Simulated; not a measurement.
# Cs on Au(111): change of the work function, part 4 of 4

How does one ordered layer of Cs (fcc site) change the work function of Au(111), and what dipole does each adsorbate carry?

Plane-wave DFT, PBE, built-in PAW.

So far, work function, upper face (eV): step 2 (the clean slab) 5.16; step 3 (the covered slab) 1.69; step 5 (the slab at 0.25 ML, atoms frozen) 1.70; step 6 (the substrate of the 0.25 ML cell alone) 5.20; step 7 (the adsorbate layer of the 0.25 ML cell alone) 2.18.

**9. The same run with other settings**

This step: plane-wave DFT, PBE, built-in PAW.

System of this step: Cs/Au(111). The cell holds 17 atoms: 16 Au and 1 Cs. Cell: a = 5.770 Å, b = 5.770 Å, c = 28.918 Å, α = 90.0°, β = 90.0°, γ = 60.0°. Vacuum lies along c.

A run with a changed input: it repeats the earlier run at 0.25 ML with scf.n_extra_bands to 8, scf.occupations.width from 0.1 removed and scf.occupations.method from fermi_dirac to tetrahedron; its output block differs too.

input.yaml

```yaml
crystal:
  lattice:
    - [5.7699913344, 0.0, 0.0]
    - [2.8849956672, 4.9969590752, 0.0]
    - [0.0, 0.0, 28.9177893415]
  atoms:
    - { symbol: Au, position: [0.0, 0.0, 0.3112271099] }
    - { symbol: Au, position: [0.1666666667, 0.1666666667, 0.3926852417] }
    - { symbol: Au, position: [0.3333333333, 0.3333333333, 0.4769588197] }
    - { symbol: Au, position: [0.0, 0.0, 0.5633933222] }
    - { symbol: Au, position: [0.0, 0.5, 0.3112271099] }
    - { symbol: Au, position: [0.1666666667, 0.6666666667, 0.3926852417] }
    - { symbol: Au, position: [0.3333333333, 0.8333333333, 0.4769588197] }
    - { symbol: Au, position: [0.0, 0.5, 0.5633933222] }
    - { symbol: Au, position: [0.5, 0.0, 0.3112271099] }
    - { symbol: Au, position: [0.6666666667, 0.1666666667, 0.3926852417] }
    - { symbol: Au, position: [0.8333333333, 0.3333333333, 0.4769588197] }
    - { symbol: Au, position: [0.5, 0.0, 0.5633933222] }
    - { symbol: Au, position: [0.5, 0.5, 0.3112271099] }
    - { symbol: Au, position: [0.6666666667, 0.6666666667, 0.3926852417] }
    - { symbol: Au, position: [0.8333333333, 0.8333333333, 0.4769588197] }
    - { symbol: Au, position: [0.5, 0.5, 0.5633933222] }
    - { symbol: Cs, position: [0.1666666667, 0.1666666667, 0.6887728901] }
kpoints:
  mp_grid: { grid: [6, 6, 1] }
hamiltonian:
  xc: pbe
scf:
  occupations: { method: tetrahedron }
  convergence: { dr2_threshold: 1.0e-08 }
  n_extra_bands: 8
efield:
  axis: 3
  dipole_correction: true
  ramp_position: 0.97
  ramp_width: 0.06
relax:
  f_tol: 0.02
  max_steps: 60
  constraints: [{ sites: [0, 1, 4, 5, 8, 9, 12, 13] }]
output:
  bader: true
  dos: { projected: true, e_range: [-8, 4] }
  write_potential: true
  write_density: true
  volumetric_format: npy
```

Launch:

```
dft run input.yaml --threads 4 --pin off --max-ram 6144MiB --backend cpu --events-out ev --progress --plain --runs-dir out
```

Numbers of over 12 decimals in the logs are rounded to 6 here.

Log:

```text
Warning: relax: with tetrahedron occupations the Hellmann–Feynman forces and the energy need not agree along the walk (scf.occupations.method in the input reference, under Limitations); prefer a smearing scheme for the relaxation and re-run the relaxed geometry with tetrahedron occupations for the final energies/DOS
[...]
Crystal: 17 atoms, lattice volume = 833.770 Å³
Basis set: ecut = 420 eV, 16393 PW (Γ), exchange–correlation on 80×80×400 points (8 copies of the dense FFT grid, shifted against one another)
Bands: 165, of which v1, the nominal top of the filled ones, is band 157 counted from 1 (156 counted from 0)
Symmetry: 6 space group operations
[...]
k-points: 7 of 36 (time reversal used)
[...]
SCF iter   1: F=—  HF=-216058.399222 eV  |F-HF|=—  |Δ(HF+E_count)|=         —  Δρ=2.70e-3  dr2=1.82e0  ethr=1.77e-3  p=0.472 e·Å  D=1.02e-1 V/Å  ΔV_dip=-2.96 eV  dr2_dipole=1.59e-1  V_vac-E_F(+/−)=1.67/4.63 eV  ⟨swp⟩=7.1  Hψ=4665  notcnv=0
[...]
SCF iter  18: F=-216058.290497 eV  HF=-216058.290497 eV  |F-HF|=4.48e-9  |Δ(HF+E_count)|=   6.69e-7  Δρ=3.42e-7  dr2=6.16e-9  ethr=3.19e-12  p=0.486 e·Å  D=1.05e-1 V/Å  ΔV_dip=-3.05 eV  dr2_dipole=1.69e-10  V_vac-E_F(+/−)=2.00/5.05 eV  ⟨swp⟩=12.6  Hψ=8339  notcnv=0
SCF 1 converged in 18 iterations: F = -216058.290497 eV  dr2 = 6.16e-9
[...]
relax step   1: F+E_penalty+E_count = -216058.29049690 eV  Δ(F+E_penalty+E_count) = +0.000e0 eV  max|allowed force component| = 5.937e-1 eV/Å  Δτ_max = 0.0000 Å  (18 SCF iters, accepted)
[...]
SCF iter  17: F=-216058.381991 eV  HF=-216058.381991 eV  |F-HF|=2.15e-9  |Δ(HF+E_count)|=   7.58e-6  Δρ=3.21e-7  dr2=2.79e-9  ethr=3.19e-12  p=0.487 e·Å  D=1.06e-1 V/Å  ΔV_dip=-3.05 eV  dr2_dipole=6.52e-11  V_vac-E_F(+/−)=2.03/5.08 eV  ⟨swp⟩=13.0  Hψ=8251  notcnv=0
SCF 2 converged in 17 iterations: F = -216058.381991 eV  dr2 = 2.79e-9
relax step   2: F+E_penalty+E_count = -216058.38199078 eV  Δ(F+E_penalty+E_count) = -9.149e-2 eV  max|allowed force component| = 5.569e-1 eV/Å  Δτ_max = 0.1368 Å  (17 SCF iters, accepted)
SCF iter   1: F=—  HF=-216058.500505 eV  |F-HF|=—  |Δ(HF+E_count)|=         —  Δρ=1.19e-3  dr2=1.65e-2  ethr=1.54e-4  p=0.487 e·Å  D=1.06e-1 V/Å  ΔV_dip=-3.05 eV  dr2_dipole=6.65e-4  V_vac-E_F(+/−)=2.04/5.09 eV  ⟨swp⟩=5.6  Hψ=2909  notcnv=0  defer=5
[...]
SCF iter  17: F=-216058.480969 eV  HF=-216058.480969 eV  |F-HF|=3.41e-9  |Δ(HF+E_count)|=   2.86e-5  Δρ=3.01e-7  dr2=4.56e-9  ethr=3.19e-12  p=0.492 e·Å  D=1.07e-1 V/Å  ΔV_dip=-3.09 eV  dr2_dipole=1.73e-10  V_vac-E_F(+/−)=2.02/5.11 eV  ⟨swp⟩=12.3  Hψ=8478  notcnv=0
SCF 3 converged in 17 iterations: F = -216058.480969 eV  dr2 = 4.56e-9
relax step   3: F+E_penalty+E_count = -216058.48096911 eV  Δ(F+E_penalty+E_count) = -9.898e-2 eV  max|allowed force component| = 3.926e-1 eV/Å  Δτ_max = 0.1945 Å  (17 SCF iters, accepted)
[...]
relax step   4: F+E_penalty+E_count = -216058.59685998 eV  Δ(F+E_penalty+E_count) = -1.159e-1 eV  max|allowed force component| = 1.240e-1 eV/Å  Δτ_max = 0.1972 Å  (15 SCF iters, accepted)
[...]
relax step   5: F+E_penalty+E_count = -216058.60220936 eV  Δ(F+E_penalty+E_count) = -5.349e-3 eV  max|allowed force component| = 4.979e-2 eV/Å  Δτ_max = 0.0998 Å  (17 SCF iters, accepted)
[...]
relax step   6: F+E_penalty+E_count = -216058.60496559 eV  Δ(F+E_penalty+E_count) = -2.756e-3 eV  max|allowed force component| = 1.855e-2 eV/Å  Δτ_max = 0.0655 Å  (17 SCF iters, accepted)
SCF iter   1: F=—  HF=-216058.606739 eV  |F-HF|=—  |Δ(HF+E_count)|=         —  Δρ=3.52e-4  dr2=2.91e-3  ethr=5.51e-6  p=0.555 e·Å  D=1.21e-1 V/Å  ΔV_dip=-3.48 eV  dr2_dipole=4.80e-4  V_vac-E_F(+/−)=1.63/5.12 eV  ⟨swp⟩=4.0  Hψ=2331  notcnv=0  defer=14
[...]
SCF iter  15: F=-216058.606298 eV  HF=-216058.606298 eV  |F-HF|=1.11e-8  |Δ(HF+E_count)|=   9.98e-7  Δρ=2.14e-7  dr2=6.88e-9  ethr=3.19e-12  p=0.551 e·Å  D=1.20e-1 V/Å  ΔV_dip=-3.46 eV  dr2_dipole=3.60e-9  V_vac-E_F(+/−)=1.66/5.12 eV  ⟨swp⟩=8.0  Hψ=7413  notcnv=0
SCF 7 converged in 15 iterations: F = -216058.606298 eV  dr2 = 6.88e-9
relax step   7: F+E_penalty+E_count = -216058.60629754 eV  Δ(F+E_penalty+E_count) = -1.332e-3 eV  max|allowed force component| = 2.887e-3 eV/Å  Δτ_max = 0.0235 Å  (15 SCF iters, accepted)
[...]
SCF converged after 15 iterations
Stability not checked: this state was not tested for a lower state beside it, because cold or Methfessel-Paxton smearing, or corrected tetrahedra, fill the levels in a way that the test cannot read (fill_not_monotonic; see scf.lower_state_search)
Free energy (F): -216058.606298 eV
[...]
Internal energy: -216058.600875 eV  (E = F + TS)
E sigma→0 (E₀):  -216058.606298 eV
Entropy (-TS):   -0.005422 eV (-0.319 meV/atom)
Fermi energy:    5.127282 eV
Dipole field:    D = 0.119617 V/Å  (p = 0.551159 e·Å, saw-weighted, corrected)
Work function:   Φ+ = 1.6577 eV   Φ− = 5.1169 eV
[...]
--- Forces (eV/Å), atoms counted from 1 ---
  atom   1  Au     0.02667083     0.01539841    -0.41147910
  atom   2  Au     0.00000000     0.00000000     0.43708342
  atom   3  Au     0.00249983     0.00144328    -0.00121552
  atom   4  Au    -0.00131433    -0.00075883    -0.00094975
  atom   5  Au    -0.00000000    -0.03079682    -0.41147910
  atom   6  Au     0.04677296    -0.02700438     0.42268415
  atom   7  Au    -0.00000000    -0.00288655    -0.00121552
  atom   8  Au     0.00000000     0.00151765    -0.00094975
  atom   9  Au    -0.02667083     0.01539841    -0.41147910
  atom  10  Au     0.00000000     0.05400876     0.42268415
  atom  11  Au    -0.00249983     0.00144328    -0.00121552
  atom  12  Au     0.00131433    -0.00075883    -0.00094975
  atom  13  Au    -0.00000000     0.00000000    -0.46791969
  atom  14  Au    -0.04677296    -0.02700438     0.42268415
  atom  15  Au     0.00000000    -0.00000000     0.00133071
  atom  16  Au     0.00000000    -0.00000000     0.00072457
  atom  17  Cs     0.00000000     0.00000000     0.00160388
  max |Σ_I F_I| component: 5.78e-5 eV/Å
--- Band table (eV; the first three rows and the last of 7) ---
  k-point 0: bands = [... 153 lower, 5.0854, 5.1010, 5.1010, 5.4006, 6.0214, 6.0580, 6.0580, 6.3534, ... 4 higher]
  k-point 1: bands = [... 153 lower, 4.2456, 5.1235, 5.1366, 5.1437, 5.4142, 5.6186, 5.6730, 5.7738, ... 4 higher]
  k-point 2: bands = [... 153 lower, 4.2033, 4.6669, 5.1483, 5.1488, 5.6217, 5.6375, 5.7112, 6.3129, ... 4 higher]
  k-point 6: bands = [... 153 lower, 3.0438, 3.9729, 3.9885, 4.0813, 5.8461, 5.9064, 5.9524, 6.6688, ... 4 higher]
--- Relaxed structure (7 steps of the walk, 7 accepted, 0 SCFs on fresh bases) ---
  F+E_penalty+E_count = -216058.60629754 eV   max|allowed force component| = 2.887e-3 eV/Å
  atoms:
[...]
- { symbol: Au, position: [0.166667, 0.166667, 0.3926852417] }
    - { symbol: Au, position: [0.334125, 0.334125, 0.476860] }
    - { symbol: Au, position: [-0.00156752, -0.00156752, 0.562353] }
    - { symbol: Au, position: [2.7755575615628914e-17, 0.500000, 0.3112271099] }
    - { symbol: Au, position: [0.166667, 0.666667, 0.3926852417] }
    - { symbol: Au, position: [0.334125, 0.831750, 0.476860] }
    - { symbol: Au, position: [-0.00156752, 0.503135, 0.562353] }
    - { symbol: Au, position: [0.500000, -1.7959490104491818e-17, 0.3112271099] }
    - { symbol: Au, position: [0.666667, 0.166667, 0.3926852417] }
    - { symbol: Au, position: [0.831750, 0.334125, 0.476860] }
    - { symbol: Au, position: [0.503135, -0.00156752, 0.562353] }
    - { symbol: Au, position: [0.500000, 0.500000, 0.3112271099] }
    - { symbol: Au, position: [0.666667, 0.666667, 0.3926852417] }
    - { symbol: Au, position: [0.833333, 0.833333, 0.475266] }
    - { symbol: Au, position: [0.500000, 0.500000, 0.569264] }
    - { symbol: Cs, position: [0.166667, 0.166667, 0.666613] }
--- Bader charges: 17 sites ---
  site symbol  charge [e]  shift [e]
     0     Au     -0.0239     0.0000
     1     Au      0.0334     0.0000
     2     Au      0.0036     0.0000
     3     Au     -0.1539     0.0000
     4     Au     -0.0239     0.0000
     5     Au      0.0344     0.0000
     6     Au      0.0037     0.0000
     7     Au     -0.1539     0.0000
     8     Au     -0.0239     0.0000
     9     Au      0.0344     0.0000
    10     Au      0.0037     0.0000
    11     Au     -0.1539     0.0000
    12     Au     -0.0331     0.0000
    13     Au      0.0344     0.0000
    14     Au     -0.0057     0.0000
    15     Au     -0.1978     0.0000
    16     Cs      0.6224     0.0000
  estimated error of the sums over rays = 2.7e-4 e
```

Elapsed: 4.6 min, on 4 threads of Arm Neoverse V2, shared host; peak memory 2.9 GiB; 18 min of CPU time.

Step by step:

| step | energy less that of the first step (eV) | largest force component (eV/Å) |
| --- | --- | --- |
| 1 | 0.0000 | 0.5937 |
| 2 | -0.0915 | 0.5569 |
| 3 | -0.1905 | 0.3926 |
| 4 | -0.3064 | 0.1240 |
| 5 | -0.3117 | 0.0498 |
| 6 | -0.3145 | 0.0185 |
| 7 | -0.3158 | 0.0029 |

The run keeps the 6 symmetry operations that it works with, so distortions that break them were not tested.

The atoms that moved most (Å):

| atom | dx | dy | dz | length |
| --- | --- | --- | --- | --- |
| Cs17 | 0.000 | 0.000 | -0.641 | 0.641 |
| Au16 | 0.000 | 0.000 | 0.170 | 0.170 |
| Au15 | 0.000 | 0.000 | -0.049 | 0.049 |
| Au4 | -0.014 | -0.008 | -0.030 | 0.034 |
| Au12 | 0.014 | -0.008 | -0.030 | 0.034 |
| Au8 | 0.000 | 0.016 | -0.030 | 0.034 |
| Au11 | -0.007 | 0.004 | -0.003 | 0.008 |
| Au7 | 0.000 | -0.008 | -0.003 | 0.008 |

The relaxed structure:

```
Au Cs
1.0
     5.76999    0.00000    0.00000
     2.88500    4.99696    0.00000
     0.00000    0.00000   28.91779
Au Cs
16 1
Direct
  0.00000 0.00000 0.31123
  0.16667 0.16667 0.39269
  0.33413 0.33413 0.47686
  0.99843 0.99843 0.56235
  0.00000 0.50000 0.31123
  0.16667 0.66667 0.39269
  0.33413 0.83175 0.47686
  0.99843 0.50314 0.56235
  0.50000 0.00000 0.31123
  0.66667 0.16667 0.39269
  0.83175 0.33413 0.47686
  0.50314 0.99843 0.56235
  0.50000 0.50000 0.31123
  0.66667 0.66667 0.39269
  0.83333 0.83333 0.47527
  0.50000 0.50000 0.56926
  0.16667 0.16667 0.66661
```

Numbers from this step:

| Property | Result |
| --- | --- |
| work function, upper face | 1.658 eV |
| work function, lower face | 5.117 eV |
| dipole along the normal | 0.5512 e·Å |
| step between the vacuum levels | -3.459 eV |

The density of states has structure finer than the step of the table below, so its rows give means over 0.2 eV, whole bins alone (the curve runs from -8 to 1.11 eV). Peaks (eV: height): -4.78: 53.5, -4.21: 63.3, -4.12: 55.0, -4.00: 76.6, -3.28: 83.4, -2.23: 56.6, -2.02: 53.9.

Table of density of states by energy, zero at the Fermi level; means over each step:

| energy (eV) | density of states (states/eV a cell) |
| --- | --- |
| -7.8 | 3.01 |
| -7.6 | 2.20 |
| -7.4 | 2.66 |
| -7.2 | 3.07 |
| -7.0 | 3.27 |
| -6.8 | 9.94 |
| -6.6 | 11.6 |
| -6.4 | 19.0 |
| -6.2 | 21.2 |
| -6.0 | 32.0 |
| -5.8 | 26.2 |
| -5.6 | 22.1 |
| -5.4 | 19.7 |
| -5.2 | 24.4 |
| -5.0 | 26.4 |
| -4.8 | 35.7 |
| -4.6 | 36.9 |
| -4.4 | 35.1 |
| -4.2 | 48.6 |
| -4.0 | 49.1 |
| -3.8 | 33.3 |
| -3.6 | 24.3 |
| -3.4 | 38.5 |
| -3.2 | 39.0 |
| -3.0 | 31.2 |
| -2.8 | 43.6 |
| -2.6 | 37.1 |
| -2.4 | 29.5 |
| -2.2 | 44.0 |
| -2.0 | 42.4 |
| -1.8 | 23.1 |
| -1.6 | 10.5 |
| -1.4 | 5.97 |
| -1.2 | 7.45 |
| -1.0 | 8.21 |
| -0.8 | 3.46 |
| -0.6 | 3.30 |
| -0.4 | 3.43 |
| -0.2 | 3.28 |
| 0.0 | 11.3 |
| 0.2 | 6.10 |
| 0.4 | 4.87 |
| 0.6 | 7.15 |
| 0.8 | 7.77 |
| 1.0 | 4.60 |

Projected DOS per atom over height of the atomic layer and energy from the Fermi level. Layers: Au4 Au4 Au4 Au4 Cs from below.

Ten even steps from '_' (0.01 states/eV) to '@' (3.30 states/eV), each cell a mean:
```
________::
________::
..........
__________
__________
..__....__
::::::..__
##%%##==__
##****##__
%%++**@@__
**==**%%__
##--==##__
@@####@@__
**##**##__
==++**++__
==--====__
--++++==__
==##++--__
..==--..__
__....____
__________
__________
```
Columns: height of the atomic layer (Å) from 9 to 19.3 (not evenly spaced); rows upwards: energy from the Fermi level (eV) from -7.96 to 1.04.

| quantity | this run | earlier run | difference |
| --- | --- | --- | --- |
| work function, upper face (eV) | 1.658 | 1.694 | -0.036 |
| work function, lower face (eV) | 5.117 | 5.156 | -0.039 |
| dipole along the normal (e·Å) | 0.5512 | 0.5516 | -4.7e-4 |

What moves beyond 0.01 in its unit (for the dipole 0.5 % and 5e-5 e·Å): work function, lower face (-0.039 eV) and work function, upper face (-0.036 eV).

**10. Varying the input**

System of this step: Au(111). The cell holds 4 atoms: 4 Au. Its edges and angles: a = 2.885 Å, b = 2.885 Å, c = 25.067 Å, α = 90.0°, β = 90.0°, γ = 60.0°. Vacuum lies along c.

Another changed input: it repeats the earlier run at 0 ML with efield.dipole_correction from true to false and efield.amplitude to 0.1.

input.yaml

```yaml
crystal:
  lattice:
    - [2.8849956672, 0.0, 0.0]
    - [1.4424978336, 2.4984795376, 0.0]
    - [0.0, 0.0, 25.0667672949]
  atoms:
    - { symbol: Au, position: [0.0, 0.0, 0.3590411118] }
    - { symbol: Au, position: [0.3333333333, 0.3333333333, 0.4530137039] }
    - { symbol: Au, position: [0.6666666667, 0.6666666667, 0.5469862961] }
    - { symbol: Au, position: [0.0, 0.0, 0.6409588882] }
kpoints:
  mp_grid: { grid: [12, 12, 1] }
hamiltonian:
  xc: pbe
scf:
  occupations: { method: fermi_dirac, width: 0.1 }
  convergence: { dr2_threshold: 1.0e-08 }
efield:
  axis: 3
  dipole_correction: false
  ramp_position: 0.97
  ramp_width: 0.06
  amplitude: 0.1
relax:
  f_tol: 0.02
  max_steps: 60
  constraints: [{ sites: [0, 1] }]
output:
  write_potential: true
  write_density: true
  volumetric_format: npy
```

Log:

```text
[...]
Crystal: 4 atoms, lattice volume = 180.684 Å³
Basis set: ecut = 420 eV, 3551 PW (Γ), exchange–correlation on 40×40×360 points (8 copies of the dense FFT grid, shifted against one another)
Bands: 46, of which v1, the nominal top of the filled ones, is band 38 counted from 1 (37 counted from 0)
Symmetry: 6 space group operations
k-points: 19 of 144 (time reversal used)
[...]
SCF iter   1: F=—  HF=-52596.713690 eV  |F-HF|=—  |Δ(HF+E_count)|=         —  Δρ=5.32e-3  dr2=1.92e0  ethr=1.77e-3  p=0.000 e·Å  V_vac-E_F(+/−)=5.80/3.51 eV  ⟨swp⟩=8.6  Hψ=3912  notcnv=0  defer=15
[...]
SCF iter   9: F=-52596.642259 eV  HF=-52596.642259 eV  |F-HF|=1.67e-8  |Δ(HF+E_count)|=   4.00e-8  Δρ=8.58e-7  dr2=1.21e-9  ethr=1.32e-11  p=0.067 e·Å  V_vac-E_F(+/−)=6.10/3.97 eV  ⟨swp⟩=10.4  Hψ=6181  notcnv=0
SCF 1 converged in 9 iterations: F = -52596.642259 eV  dr2 = 1.21e-9
[...]
relax step   1: F+E_penalty+E_count = -52596.64225879 eV  Δ(F+E_penalty+E_count) = +0.000e0 eV  max|allowed force component| = 4.503e-1 eV/Å  Δτ_max = 0.0000 Å  (9 SCF iters, accepted)
[...]
SCF iter   9: F=-52596.679891 eV  HF=-52596.679891 eV  |F-HF|=4.89e-9  |Δ(HF+E_count)|=   2.17e-8  Δρ=7.39e-7  dr2=2.20e-9  ethr=1.32e-11  p=0.064 e·Å  V_vac-E_F(+/−)=6.13/3.99 eV  ⟨swp⟩=9.6  Hψ=5830  notcnv=0
SCF 2 converged in 9 iterations: F = -52596.679891 eV  dr2 = 2.20e-9
[...]
relax step   2: F+E_penalty+E_count = -52596.67989102 eV  Δ(F+E_penalty+E_count) = -3.763e-2 eV  max|allowed force component| = 1.584e-1 eV/Å  Δτ_max = 0.1974 Å  (9 SCF iters, accepted)
SCF iter   1: F=—  HF=-52596.683135 eV  |F-HF|=—  |Δ(HF+E_count)|=         —  Δρ=1.43e-3  dr2=5.75e-3  ethr=4.92e-5  p=0.064 e·Å  V_vac-E_F(+/−)=6.12/3.98 eV  ⟨swp⟩=4.1  Hψ=2131  notcnv=0  defer=32
[...]
SCF iter   8: F=-52596.682254 eV  HF=-52596.682254 eV  |F-HF|=3.26e-9  |Δ(HF+E_count)|=   3.02e-8  Δρ=5.61e-7  dr2=9.19e-10  ethr=1.32e-11  p=0.065 e·Å  V_vac-E_F(+/−)=6.12/3.98 eV  ⟨swp⟩=9.6  Hψ=5952  notcnv=0
SCF 3 converged in 8 iterations: F = -52596.682254 eV  dr2 = 9.19e-10
relax step   3: F+E_penalty+E_count = -52596.68225426 eV  Δ(F+E_penalty+E_count) = -2.363e-3 eV  max|allowed force component| = 3.278e-2 eV/Å  Δτ_max = 0.0437 Å  (8 SCF iters, accepted)
SCF iter   1: F=—  HF=-52596.682324 eV  |F-HF|=—  |Δ(HF+E_count)|=         —  Δρ=2.11e-4  dr2=1.27e-4  ethr=1.66e-6  p=0.065 e·Å  V_vac-E_F(+/−)=6.12/3.98 eV  ⟨swp⟩=2.9  Hψ=1840  notcnv=0  defer=32
[...]
SCF iter   5: F=-52596.682354 eV  HF=-52596.682354 eV  |F-HF|=1.40e-8  |Δ(HF+E_count)|=  9.75e-10  Δρ=1.70e-6  dr2=6.66e-9  ethr=1.32e-11  p=0.065 e·Å  V_vac-E_F(+/−)=6.12/3.98 eV  ⟨swp⟩=8.6  Hψ=6516  notcnv=0
SCF 4 converged in 5 iterations: F = -52596.682354 eV  dr2 = 6.66e-9
relax step   4: F+E_penalty+E_count = -52596.68235372 eV  Δ(F+E_penalty+E_count) = -9.946e-5 eV  max|allowed force component| = 3.159e-4 eV/Å  Δτ_max = 0.0070 Å  (5 SCF iters, accepted)
[...]
SCF converged after 5 iterations
Free energy (F): -52596.682354 eV
[...]
Internal energy: -52596.620078 eV  (E = F + TS)
E sigma→0 (E₀):  -52596.651216 eV
Entropy (-TS):   -0.062276 eV (-15.569 meV/atom)
Fermi energy:    4.585773 eV
Dipole field:    D = 0.064961 V/Å  (p = 0.064865 e·Å, saw-weighted)
Work function:   not extracted (applied field tilts the vacuum); planar V_es + V_field profile in the machine report
[...]
--- Forces (eV/Å), atoms counted from 1 ---
  atom   1  Au    -0.00000000     0.00000000    -0.46449065
  atom   2  Au     0.00000000    -0.00000000     0.46446684
  atom   3  Au     0.00000000    -0.00000000    -0.00024283
  atom   4  Au     0.00000000    -0.00000000     0.00031590
  max |Σ_I F_I| component: 4.93e-5 eV/Å
--- Band table (eV; the first three rows and the last of 19) ---
  k-point 0: bands = [... 34 lower, 1.7771, 2.2630, 2.2630, 2.5213, 2.5213, 3.2538, 4.5962, 8.7505, ... 4 higher]
  k-point 1: bands = [... 34 lower, 1.7988, 1.9986, 2.2567, 2.3430, 2.5268, 3.6623, 5.1896, 8.8834, ... 4 higher]
  k-point 2: bands = [... 34 lower, 1.7455, 1.7547, 2.2349, 2.5387, 2.6302, 4.3429, 6.4037, 9.2783, ... 4 higher]
  k-point 18: bands = [... 34 lower, 2.3616, 2.3869, 7.5014, 7.5257, 7.5599, 8.1213, 9.4297, 9.4602, ... 4 higher]
--- Relaxed structure (4 steps of the walk, 4 accepted, 0 SCFs on fresh bases) ---
  F+E_penalty+E_count = -52596.68235372 eV   max|allowed force component| = 3.159e-4 eV/Å
  atoms:
    - { symbol: Au, position: [0.0, 0.0, 0.359041] }
    - { symbol: Au, position: [0.333333, 0.333333, 0.453014] }
    - { symbol: Au, position: [0.666667, 0.666667, 0.550236] }
    - { symbol: Au, position: [1.4371446870727746e-17, 0, 0.649898] }
```

Elapsed: 11 s, on 4 threads; peak memory 0.5 GiB.

| quantity | this run | earlier run | difference |
| --- | --- | --- | --- |
| dipole along the normal (e·Å) | 0.06486 | -0.002857 | 0.068 |

The applied field differs between the two, so the dipoles differ in any case.

With the dipole correction off, the periodic images add a field of their own to the typed one.

These numbers are not those of the isolated slab.

**11. Outcome**

| Property | Result |
| --- | --- |
| work function of the clean face | 5.16 eV |
| work function at 0.25 ML | 1.69 eV |
| dipole per adsorbate at 0.25 ML, positive end outwards | 2.70 D |
| step of the potential from the moved charge at 0.25 ML, upper less lower side, atoms held | -3.56 eV |

What this shows: Cs lowers the work function of Au(111) at the lowest coverage, by 3.47 eV: the adsorbate layer has its positive end outwards. One coverage alone was completed, so no trend follows. The slab has 4 layers, at the tabulated experimental lattice constant, one starting site was run, and quantum-size effects of a slab this thin can reach one or two tenths of an eV.

[Logs are printed without paths, hosts, clocks, repeated set-up lines and the standing remarks that a program may print on its own settings, such as how far it seeks lower states.]

[Hosts, paths, dates, database ids (printed as entryN), source tags and the programs' standing remarks are cut or masked in the printed files.]

[Maps of the electrostatic potential energy from the program leave out the sawtooth potential of an applied field or a dipole correction, so their vacuum need not be flat; planar profiles and work functions include it.]

[The density of states shown here was stored with 400 of the rows of the run's finer table, so its peaks can read low, often by over a quarter, or be missed, and its means over a window can be off by a tenth or more.]
